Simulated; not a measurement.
# Rh(100) / 4 layers LiF / Rh(100): current against voltage, part 2 of 2

How much leaks through the barrier in Rh(100) / 4 layers LiF / Rh(100)?

unnamed code; plane-wave DFT, PBE+D3(BJ), PAW files; relaxation of a short slab with its lowest layers held; PAW set soft_1 (the session's first sound run).

So far. Step 2 (Relaxation of a short slab): The largest force component on a free atom ends at 0.020 eV/Å, under the tolerance of 0.03, after 7 steps.

**3. The bias sweep**

Bulk layers are now laid under and over the relaxed middle, so that the leads repeat exactly. The density is solved on a 7×7 mesh with one point along the slab's normal, since vacuum closes the cell; the transmission takes a finer 22×22 mesh, because tunnelling weighs small parts of the zone. The current is taken at 300 K, and the energy step of 0.036 eV resolves that Fermi function; the density is filled with the wider smearing of 0.1 eV, which the coarser mesh needs. The outer part of each lead acts as a reservoir.

This step: plane-wave DFT, PBE, PAW files; density and current solved under bias between two reservoirs (Landauer), middle relaxed in a short slab, bulk layers laid on; PAW set soft_1.

System of this step: Rh(100) / 4 layers LiF / Rh(100). The cell holds 33 atoms: 25 Rh, 4 F and 4 Li. Its edges and angles: a = 2.689 Å, b = 2.689 Å, c = 69.102 Å, α = 90.0°, β = 90.0°, γ = 90.0°. It derives from LiF and Rh. Regions: left lead, 13 atoms (13 Rh); barrier, 8 atoms (4 F and 4 Li); right lead, 12 atoms (12 Rh). Vacuum lies along c.

Input file input.yaml:

```yaml
crystal:
  lattice:
    - [2.6891977995, 0.0, 0.0]
    - [0.0, 2.6891977995, 0.0]
    - [0.0, 0.0, 69.1020050361]
  atoms:
    - { symbol: Rh, position: [0.0, 0.0, 0.1012995209] }
    - { symbol: Rh, position: [0.5, 0.5, 0.1288175357] }
    - { symbol: Rh, position: [0.0, 0.0, 0.1563355505] }
    - { symbol: Rh, position: [0.5, 0.5, 0.1838535654] }
    - { symbol: Rh, position: [0.0, 0.0, 0.2113715802] }
    - { symbol: Rh, position: [0.5, 0.5, 0.238889595] }
    - { symbol: Rh, position: [0.0, 0.0, 0.2664076099] }
    - { symbol: Rh, position: [0.5, 0.5, 0.2939256247] }
    - { symbol: Rh, position: [0.0, 0.0, 0.3214436396] }
    - { symbol: Rh, position: [0.5, 0.5, 0.3489616544] }
    - { symbol: Rh, position: [0.0, 0.0, 0.3764796692] }
    - { symbol: Rh, position: [0.5, 0.5, 0.4039851706] }
    - { symbol: Rh, position: [0.0, 0.0, 0.4307802607] }
    - { symbol: F, position: [0.0, 0.0, 0.4686816821] }
    - { symbol: Li, position: [0.5, 0.5, 0.4681249654] }
    - { symbol: F, position: [0.5, 0.5, 0.4987566901] }
    - { symbol: Li, position: [0.0, 0.0, 0.498742676] }
    - { symbol: F, position: [0.0, 0.0, 0.5288363318] }
    - { symbol: Li, position: [0.5, 0.5, 0.5286155486] }
    - { symbol: F, position: [0.5, 0.5, 0.558821279] }
    - { symbol: Li, position: [0.0, 0.0, 0.5591686982] }
    - { symbol: Rh, position: [0.5, 0.5, 0.5967657749] }
    - { symbol: Rh, position: [0.0, 0.0, 0.6235203308] }
    - { symbol: Rh, position: [0.5, 0.5, 0.6510383456] }
    - { symbol: Rh, position: [0.0, 0.0, 0.6785563604] }
    - { symbol: Rh, position: [0.5, 0.5, 0.7060743753] }
    - { symbol: Rh, position: [0.0, 0.0, 0.7335923901] }
    - { symbol: Rh, position: [0.5, 0.5, 0.761110405] }
    - { symbol: Rh, position: [0.0, 0.0, 0.7886284198] }
    - { symbol: Rh, position: [0.5, 0.5, 0.8161464346] }
    - { symbol: Rh, position: [0.0, 0.0, 0.8436644495] }
    - { symbol: Rh, position: [0.5, 0.5, 0.8711824643] }
    - { symbol: Rh, position: [0.0, 0.0, 0.8987004791] }
kpoints:
  mp_grid: { grid: [7, 7, 1] }
hamiltonian:
  xc: pbe
  pseudopotentials: { kind: paw, paw: { folder: soft_1 } }
scf:
  occupations: { method: fermi_dirac, width: 0.1 }
  max_iter: 80
output:
  current_voltage:
    leads: [[4, 6], [27, 29]]
    bias: [0.25, 0.5, 1.0]
    kmesh: [22, 22]
    de: 0.036
    electrode_ends: [12, 21]
  write_potential: true
  write_density: true
  volumetric_format: npy
  elf: true
```

Command:

```sh
> dft run input.yaml --threads 4 --pin off --max-ram 15360MiB --backend cpu --events-out ev --progress --plain --runs-dir out
```

Numbers of over 12 decimals in the logs are rounded to 6 here.

Output:

```text
[...]
Crystal: 33 atoms, lattice volume = 499.731 Å³
Basis set: ecut = 420 eV, 9899 PW (Γ)
Bands: 279, of which v1, the nominal top of the filled ones, is band 233 counted from 1 (232 counted from 0)
Symmetry: 8 space group operations
[...]
k-points: 10 of 49
[...]
SCF iter   1: F=—  HF=-164149.625429 eV  |F-HF|=—  |Δ(HF+E_count)|=         —  Δρ=1.02e-1  dr2=1.90e2  ethr=3.10e-3  ⟨swp⟩=6.1  Hψ=9769  notcnv=0  defer=52
[...]
SCF iter  13: F=-164134.301336 eV  HF=-164134.301336 eV  |F-HF|=1.71e-8  |Δ(HF+E_count)|=   1.95e-8  Δρ=8.92e-7  dr2=2.12e-8  ethr=2.15e-11  ⟨swp⟩=4.4  Hψ=5644  notcnv=0
SCF 1 converged in 13 iterations: F = -164134.301336 eV  dr2 = 2.12e-8
[...]
bias +0 V, iteration  1: dr2 3.68e-2 eV, mean Fermi level 15.1653 eV
bias +0 V, iteration  2: dr2 5.20e-3 eV, mean Fermi level 15.1696 eV
bias +0 V, iteration  3: dr2 3.41e-4 eV, mean Fermi level 15.1666 eV
bias +0 V, iteration  4: dr2 9.32e-6 eV, mean Fermi level 15.1675 eV
bias +0 V, iteration  5: dr2 2.14e-6 eV, mean Fermi level 15.1682 eV
bias +0 V, iteration  6: dr2 2.43e-7 eV, mean Fermi level 15.1682 eV
bias +0 V, iteration  7: dr2 4.52e-8 eV, mean Fermi level 15.1683 eV
bias +0.25 V, iteration  1: dr2 4.26e2 eV, mean Fermi level 15.1596 eV
bias +0.25 V, iteration  2: dr2 4.52e1 eV, mean Fermi level 15.1663 eV
bias +0.25 V, iteration  3: dr2 9.20e-1 eV, mean Fermi level 15.1637 eV
bias +0.25 V, iteration  4: dr2 1.14e-2 eV, mean Fermi level 15.1646 eV
bias +0.25 V, iteration  5: dr2 1.01e-4 eV, mean Fermi level 15.1646 eV
bias +0.25 V, iteration  6: dr2 4.10e-5 eV, mean Fermi level 15.1646 eV
bias +0.25 V, iteration  7: dr2 7.31e-6 eV, mean Fermi level 15.1646 eV
bias +0.25 V, iteration  8: dr2 8.36e-7 eV, mean Fermi level 15.1646 eV
bias +0.25 V, iteration  9: dr2 4.49e-8 eV, mean Fermi level 15.1646 eV
bias +0.5 V, iteration  1: dr2 7.72e-6 eV, mean Fermi level 15.1610 eV
bias +0.5 V, iteration  2: dr2 9.41e-7 eV, mean Fermi level 15.1610 eV
bias +0.5 V, iteration  3: dr2 3.29e-7 eV, mean Fermi level 15.1611 eV
bias +0.5 V, iteration  4: dr2 6.95e-8 eV, mean Fermi level 15.1611 eV
bias +1 V, iteration  1: dr2 4.43e-5 eV, mean Fermi level 15.1539 eV
bias +1 V, iteration  2: dr2 1.43e-5 eV, mean Fermi level 15.1540 eV
bias +1 V, iteration  3: dr2 6.71e-6 eV, mean Fermi level 15.1541 eV
bias +1 V, iteration  4: dr2 6.54e-7 eV, mean Fermi level 15.1542 eV
bias +1 V, iteration  5: dr2 6.88e-8 eV, mean Fermi level 15.1542 eV
transmission: 422 of 4212 steps passed
transmission: 843 of 4212 steps passed
[...]
transmission: 4290 of 4290 steps passed
[...]
SCF converged after 13 iterations
Free energy (F): -164134.301336 eV
[...]
Internal energy: -164133.248606 eV  (E = F + TS)
E sigma→0 (E₀):  -164133.774971 eV
Entropy (-TS):   -1.052730 eV (-31.901 meV/atom)
Fermi energy:    15.164306 eV
[...]
--- Band table (eV; the first three rows and the last of 10) ---
  k-point 0: bands = [... 229 lower, 14.8105, 14.8394, 14.8394, 14.9062, 15.0018, 15.1139, 15.1356, 15.1700, ... 42 higher]
  k-point 1: bands = [... 229 lower, 14.4917, 14.5106, 14.5710, 14.6152, 14.6457, 14.6725, 14.7613, 14.7798, ... 42 higher]
  k-point 2: bands = [... 229 lower, 14.6830, 14.7009, 14.7116, 14.7416, 14.7846, 14.8176, 14.8184, 14.8809, ... 42 higher]
  k-point 9: bands = [... 229 lower, 15.8275, 15.8285, 15.8315, 15.8315, 15.8345, 15.8365, 15.8435, 15.8506, ... 42 higher]
--- Current–voltage curve ---
  leads      : [4, 6] from 7.00 to 27.92 and [27, 29] from 43.09 to 62.10 Å, reservoirs outside 20.31 and 50.00
  electrodes : end at 29.77 and 41.24 Å
  density    : 313 bands, filled at a thermal energy of 1.000e-1 eV; current at 300 K
  bias (V)   current (A)   every other point   every other energy   edges, levels   drop (V)   electrons moved   misfit (meV)   iterations
        +0      0.0000e0            0.0000e0             0.0000e0        0.0000e0     +0.000            0.00e0           21.9   7
     +0.25    1.8001e-10          1.6043e-10           1.7878e-10      6.4424e-10     +0.249           1.02e-3           22.2   9
      +0.5    3.9182e-10          3.7161e-10           3.9151e-10      4.1506e-10     +0.499           2.05e-3           22.4   4
        +1    6.1516e-10          6.5668e-10           6.1571e-10      2.9471e-10     +0.997           4.11e-3           22.9   5
  At 0 V the conductance is 1.1726e-9 S, 1.6214e10 S/m².
```

Wall time 32 min (4 threads of Arm Neoverse V1, shared host); peak memory 4.1 GiB.

This run has no spin polarisation although its electron count is odd.

Numbers from this step:

```
free energy                               : -164134.3013 eV
energy at zero smearing                   : -164133.7750 eV
Fermi energy                              : 15.16 eV
conductance at 0 V                        : 1.62e10 S/m²
conductance at 0 V per cell               : 1.51e-5 G₀
current at 0.25 V                         : 1.80e-10 A
voltage drop at 0.25 V                    : 0.2493 V
current at 0.5 V                          : 3.92e-10 A
voltage drop at 0.5 V                     : 0.4986 V
current at 1 V                            : 6.15e-10 A
voltage drop at 1 V                       : 0.9974 V
cell area                                 : 7.232 Å²
I/V at the lowest positive bias, per cell : 9.29e-6 G₀
```

Cell area 7.232 Å². Table of current through one cell, I by bias:

| bias (V) | current through one cell, I (nA) |
| --- | --- |
| 0.000 | 0 |
| 0.250 | 0.180 |
| 0.500 | 0.392 |
| 1.000 | 0.615 |

Curves for up to five of the biases; the window between the two Fermi levels is ±V/2. Transmission per spin, zone mean against energy, zero at the mean Fermi level; read off at these points:

| energy (eV) | 0 V | 0.25 V | 0.5 V | 1 V |
| --- | --- | --- | --- | --- |
| -0.792 | - | - | - | 6.3e-6 |
| -0.720 | - | - | - | 5.5e-6 |
| -0.648 | - | - | - | 5.6e-6 |
| -0.612 | - | - | - | 5.9e-6 |
| -0.540 | - | - | 9.2e-6 | 6.2e-6 |
| -0.468 | - | - | 9.5e-6 | 6.9e-6 |
| -0.396 | - | 1.4e-5 | 1.5e-5 | 7.5e-6 |
| -0.360 | - | 1.9e-5 | 1.4e-5 | 7.9e-6 |
| -0.288 | 1.7e-5 | 1.5e-5 | 1.3e-5 | 8.4e-6 |
| -0.252 | 2.6e-5 | 1.4e-5 | 1.4e-5 | 9.1e-6 |
| -0.216 | 1.6e-5 | 1.5e-5 | 1.3e-5 | 1.0e-5 |
| -0.144 | 1.8e-5 | 1.4e-5 | 1.2e-5 | 1.1e-5 |
| -0.108 | 1.4e-5 | 1.2e-5 | 1.1e-5 | 1.1e-5 |
| -0.072 | 1.5e-5 | 1.0e-5 | 9.7e-6 | 1.0e-5 |
| -0.036 | 1.2e-5 | 1.1e-5 | 8.8e-6 | 1.1e-5 |
| 0.000 | 1.6e-5 | 8.7e-6 | 9.2e-6 | 1.4e-5 |
| 0.036 | 9.6e-6 | 8.1e-6 | 8.9e-6 | 8.8e-6 |
| 0.108 | 7.2e-6 | 6.9e-6 | 9.9e-6 | 8.8e-6 |
| 0.144 | 7.9e-6 | 7.0e-6 | 8.5e-6 | 7.0e-6 |
| 0.216 | 6.1e-6 | 6.4e-6 | 7.4e-6 | 5.7e-6 |
| 0.288 | 5.5e-6 | 5.2e-6 | 5.3e-6 | 5.4e-6 |
| 0.360 | - | 4.7e-6 | 4.8e-6 | 5.1e-6 |
| 0.396 | - | 4.4e-6 | 4.3e-6 | 4.7e-6 |
| 0.468 | - | - | 3.7e-6 | 4.6e-6 |
| 0.540 | - | - | 3.5e-6 | 4.2e-6 |
| 0.612 | - | - | - | 4.0e-6 |
| 0.648 | - | - | - | 4.2e-6 |
| 0.720 | - | - | - | 4.2e-6 |
| 0.792 | - | - | - | 4.6e-6 |

Open channels of the leads at 0 V, zone mean against energy, zero at the Fermi level:

| energy (eV) | channels left | channels right |
| --- | --- | --- |
| -0.288 | 2 | 2 |
| -0.252 | 2.05 | 2.05 |
| -0.216 | 2.06 | 2.09 |
| -0.180 | 2.08 | 2.07 |
| -0.144 | 2.17 | 2.17 |
| -0.108 | 2.12 | 2.12 |
| -0.072 | 2.16 | 2.14 |
| -0.036 | 2.16 | 2.12 |
| 0.000 | 2.19 | 2.19 |
| 0.036 | 2.21 | 2.20 |
| 0.072 | 2.29 | 2.29 |
| 0.108 | 2.33 | 2.33 |
| 0.144 | 2.33 | 2.35 |
| 0.180 | 2.31 | 2.31 |
| 0.216 | 2.30 | 2.30 |
| 0.252 | 2.44 | 2.40 |
| 0.288 | 2.33 | 2.33 |

Table of Hartree potential energy less that at 0 V, planar mean by z:

| z (Å) | 0.25 V (eV) | 0.5 V (eV) | 1 V (eV) |
| --- | --- | --- | --- |
| 0.0 | -0.00251 | -0.00554 | -0.0126 |
| 2.5 | 0.0552 | 0.110 | 0.221 |
| 5.0 | 0.110 | 0.221 | 0.442 |
| 7.5 | 0.121 | 0.243 | 0.485 |
| 10.0 | 0.121 | 0.243 | 0.486 |
| 12.5 | 0.121 | 0.243 | 0.486 |
| 15.0 | 0.121 | 0.243 | 0.486 |
| 17.5 | 0.121 | 0.242 | 0.485 |
| 20.0 | 0.121 | 0.243 | 0.486 |
| 22.5 | 0.121 | 0.243 | 0.486 |
| 25.0 | 0.121 | 0.243 | 0.486 |
| 27.5 | 0.122 | 0.243 | 0.487 |
| 30.0 | 0.122 | 0.244 | 0.488 |
| 32.5 | 0.0830 | 0.166 | 0.332 |
| 35.0 | 0.0136 | 0.0272 | 0.0545 |
| 37.5 | -0.0615 | -0.123 | -0.246 |
| 40.0 | -0.123 | -0.246 | -0.491 |
| 42.5 | -0.129 | -0.258 | -0.515 |
| 45.0 | -0.129 | -0.257 | -0.514 |
| 47.5 | -0.128 | -0.257 | -0.513 |
| 50.0 | -0.128 | -0.255 | -0.511 |
| 52.5 | -0.128 | -0.256 | -0.512 |
| 55.0 | -0.129 | -0.257 | -0.514 |
| 57.5 | -0.129 | -0.258 | -0.515 |
| 60.0 | -0.129 | -0.258 | -0.516 |
| 62.5 | -0.129 | -0.258 | -0.515 |
| 65.0 | -0.0966 | -0.194 | -0.392 |
| 67.5 | -0.0395 | -0.0798 | -0.162 |

Valence density in the ca plane at fractional y = 0.000, with atoms of Rh and F and Li within 0.2 Å of it. It is the smooth field of the valence electrons, not physical close to the nuclei.

Ten even steps from '0' (0 e/Å³) to '9' (13 e/Å³), each cell a mean:
```
00000015862000000377300014620002200026400013
00000002320000000133100001100000000001100000
00000000000000000000000000000000000000000000
00000000000000000000000000000000000000000000
00000000000000000000000000000000000000000000
00000001210000000011000000000000000000000000
00000013641000000255200003410001100014200001
10000016983000000499400016930004400039610026
```
Columns run along c (16.0 Å, from fractional 0.33 to 0.57 of the cell), rows up along a (2.7 Å). Atoms in or near the plane, at fractional coordinates: Rh at (0.38, 0.00), Rh at (0.43, 0.00), F at (0.47, 0.00), Li at (0.50, 0.00), F at (0.53, 0.00), Li at (0.56, 0.00).

Electrostatic potential energy in the ca plane at fractional y = 0.000, with atoms of Rh and F and Li within 0.2 Å of it. With pseudopotentials it is smooth inside the atoms' cores, unlike the true potential.

Values in eV, 5 rows by 16 columns, each cell a mean:
```
-13   8  -4   8  -9   4  -1   5  18  18 -10 -44  10  17 -25 -33
 15  17  14  16  16  17  15  16  18  16  10  -2  15  15   5   2
 17  18  17  17  17  18  17  17  17  15  15  12  15  15  14  13
  8  15  10  14  10  14  11  13  18  16   4 -18  13  16  -6 -11
-21   4 -11   5 -16  -1  -6   0  18  18 -15 -49   8  17 -31 -39
```
Columns run along c (16.0 Å, from fractional 0.46 to 0.69 of the cell; values clipped at the 3rd and 97th percentile), rows up along a (2.7 Å). Atoms in or near the plane, at fractional coordinates: F at (0.47, 0.00), Li at (0.50, 0.00), F at (0.53, 0.00), Li at (0.56, 0.00), Rh at (0.62, 0.00), Rh at (0.68, 0.00).

ELF in the ca plane at fractional y = 0.000, with atoms of Rh and F and Li within 0.2 Å of it. It is the smooth field of the valence electrons, not physical close to the nuclei.

Ten even steps from '0' (0.16 × 1e-1) to '9' (9.48 × 1e-1), each cell a mean:
```
87785038503777861178101222223577632112257764
68873001001688740000001222222355422222235542
35530000000245410000001222222233222222222322
00000000000000000000001222222222222222222222
12210000000122100000001222222222222222222222
57752000001477630000001222222244322222224432
78874015202787861044001222222567532212246763
86685059703875871299301222223677642111257775
```
Columns run along c (16.0 Å, from fractional 0.46 to 0.69 of the cell), rows up along a (2.7 Å). Atoms in or near the plane, at fractional coordinates: F at (0.47, 0.00), Li at (0.50, 0.00), F at (0.53, 0.00), Li at (0.56, 0.00), Rh at (0.62, 0.00), Rh at (0.68, 0.00).

The biased cycles converged, and the potential of a lead differs from one period to the next by at most 23 meV, within some hundredths of an eV as wanted.

By hand: at 1 V the transmission averages 8.0e-6 per spin between −V/2 and V/2, so I ≈ G0 T V = 7.748×10⁻⁵ S × 8.0e-6 × 1 V = 6.2e-10 A, against 6.2e-10 A from the program's sum.

**4. Differences of the sweep**

This step: plane-wave DFT, PBE, PAW files; density and current solved under bias between two reservoirs (Landauer), differences of the sweep; PAW set soft_1.

Table of dI/dV by differences by bias:

| bias (V) | dI/dV by differences (G0 a cell) |
| --- | --- |
| 0.125 | 9.3e-6 |
| 0.375 | 1.1e-5 |
| 0.750 | 5.8e-6 |

**5. Results**

```
conductance at 0 V        : 1.6e10 S/m²
current density at 0.25 V : 2.49e9 A/m²
current density at 0.5 V  : 5.42e9 A/m²
current density at 1 V    : 8.51e9 A/m²
voltage drop at 1 V       : 0.997 V
```

**Reading.** The junction passes 8.5e9 A/m² at 1 V and has a conductance of 1.6e10 S/m² at 0 V. With 1.5e-5 G0 per surface cell the junction is in the tunnelling regime. 99.7 % of the bias falls between the cuts in the two leads at 1 V, the rest at the reservoirs. I/V changes by a factor of 0.85 from 0.25 to 1 V: the curve is uneven, with I/V off by more between them. The conductance at 0 V is 1.6 times I/V at 0.25 V: the 0 V transmission averaged over ±0.125 eV is 1.2e-5; the step from there to 9.3e-6 is the change of the transmission under bias. The program's estimate of what unresolved edges and levels may hide is 3.6 times the current at worst; it passes a fifth at 0.25, 0.5 and 1 V, so those currents, and ratios taken from them, are uncertain by as much. On every other k-point the current differs by up to 11 % (at 0.25 V), so the mesh isn't converged. A semilocal functional makes the barrier's gap too small, which is expected to leave the current too high. The LiF is strained by -5.5 % in plane.

[Logs are printed without paths, hosts, clocks, repeated set-up lines and the standing remarks that a program may print on its own settings, such as how far it seeks lower states.]

[Hosts, paths, dates, database ids (printed as entryN), source tags and the programs' standing remarks are cut or masked in the printed files.]
